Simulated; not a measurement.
Computed results, one entry a study.

```
Simulated STM of 1T-SiSSe, 3 layers, AA
1.0
     3.37185    0.00000    0.00000
    -1.68592    2.92011    0.00000
     0.00000    0.00000   31.54678
Se Si S
3 3 3
Direct
  0.66667 0.33333 0.26944
  0.66667 0.33333 0.45627
  0.66667 0.33333 0.64309
  0.00000 0.00000 0.31558
  0.00000 0.00000 0.50236
  0.00000 0.00000 0.68924
  0.33333 0.66667 0.35683
  0.33333 0.66667 0.54365
  0.33333 0.66667 0.73056
# method: plane-wave DFT, PBE-D4, built-in PAW; Tersoff-Hamann images (and 1 further level or step)
# program: unnamed code
# settings of one run: cutoff 420 eV, 24×24×1 k-mesh, Fermi-Dirac occupations, smearing width 0.05 eV, surface 1T-SiSSe, 3 layers, AA, biases (-1, -1.5, -2.5, 1, 1.5, 2.5) V, heights (3.5) Å
# cost: 4 runs, 8.1 min in all on 2 threads of Arm Neoverse V2, shared host (the runs of this entry)
# notes: The program’s warnings: published levels not confirmed and xc potential rough in thin density. Spin-orbit coupling is left out.
# filled states, sample bias -1 V, setpoint the mean density at 3.5 Å: corrugation 0.22 Å, highest over S
# filled states, sample bias -1.5 V, setpoint the mean density at 3.5 Å: corrugation 0.28 Å, highest over S
# filled states, sample bias -2.5 V, setpoint the mean density at 3.5 Å: corrugation 0.25 Å, highest over S
# empty states, sample bias +1 V, setpoint the mean density at 3.5 Å: corrugation 0.60 Å, highest 1.9 Å off the nearest upper atom (S)
# empty states, sample bias +1.5 V, setpoint the mean density at 3.5 Å: corrugation 0.54 Å, highest 1.9 Å off the nearest upper atom (S)
# empty states, sample bias +2.5 V, setpoint the mean density at 3.5 Å: corrugation 0.50 Å, highest 1.9 Å off the nearest upper atom (S)
```

```
Simulated STM of Cr(110)-(rectangular two-atom cell)-Pb surface alloy
1.0
     4.07294    0.00000    0.00000
     0.00000    2.88000    0.00000
     0.00000    0.00000   23.52140
Cr Pb
7 1
Direct
  0.00000 0.00000 0.36137
  0.50000 0.50000 0.36137
  0.00000 0.50000 0.44795
  0.50000 0.00000 0.44795
  0.00000 0.00000 0.52851
  0.50000 0.50000 0.52975
  0.00000 0.50000 0.60022
  0.50000 0.00000 0.64551
# method: plane-wave DFT, LDA, built-in PAW; Tersoff-Hamann images (and 1 further level or step)
# program: unnamed code
# settings of one run: cutoff 420 eV, 16×20×1 k-mesh, Fermi-Dirac occupations, smearing width 0.05 eV, surface Cr(110)-(rectangular two-atom cell)-Pb surface alloy, biases (-0.3, -1, -2, 0.3, 1, 2) V, heights (3, 4.5) Å
# cost: 4 runs, 12 min in all on 2 threads of Arm Neoverse V2, shared host (the runs of this entry)
# notes: This run has no spin polarisation, although Cr can carry a moment. The program’s warnings: published levels not confirmed and xc potential rough in thin density. The in-plane cell was held at the value typed in, not relaxed. The main runs have no spin polarisation; a magnetic state could lie lower and would change these results. Spin-orbit coupling is left out, which matters for the bands of elements this heavy.
# work function: 4.12 eV
# filled states, sample bias -0.3 V, setpoint the mean density at 3 Å: corrugation 0.39 Å, highest over Pb
# filled states, sample bias -0.3 V, setpoint the mean density at 4.5 Å: corrugation 0.19 Å, highest over Pb
# filled states, sample bias -1 V, setpoint the mean density at 3 Å: corrugation 0.36 Å, highest over Pb
# filled states, sample bias -1 V, setpoint the mean density at 4.5 Å: corrugation 0.17 Å, highest over Pb
# filled states, sample bias -2 V, setpoint the mean density at 3 Å: corrugation 0.33 Å, highest over Pb
# filled states, sample bias -2 V, setpoint the mean density at 4.5 Å: corrugation 0.16 Å, highest over Pb
# empty states, sample bias +0.3 V, setpoint the mean density at 3 Å: corrugation 0.58 Å, highest over Pb
# empty states, sample bias +0.3 V, setpoint the mean density at 4.5 Å: corrugation 0.36 Å, highest 1.4 Å off the nearest upper atom (Pb)
# empty states, sample bias +1 V, setpoint the mean density at 3 Å: corrugation 0.74 Å, highest over Pb
# empty states, sample bias +1 V, setpoint the mean density at 4.5 Å: corrugation 0.44 Å, highest over Pb
# empty states, sample bias +2 V, setpoint the mean density at 3 Å: corrugation 0.78 Å, highest over Pb
# empty states, sample bias +2 V, setpoint the mean density at 4.5 Å: corrugation 0.34 Å, highest over Pb
```

[Logs are printed without paths, hosts, clocks, repeated set-up lines and the standing remarks that a program may print on its own settings, such as how far it seeks lower states.]

[Hosts, paths, dates, database ids (printed as entryN), source tags and the programs' standing remarks are cut or masked in the printed files.]
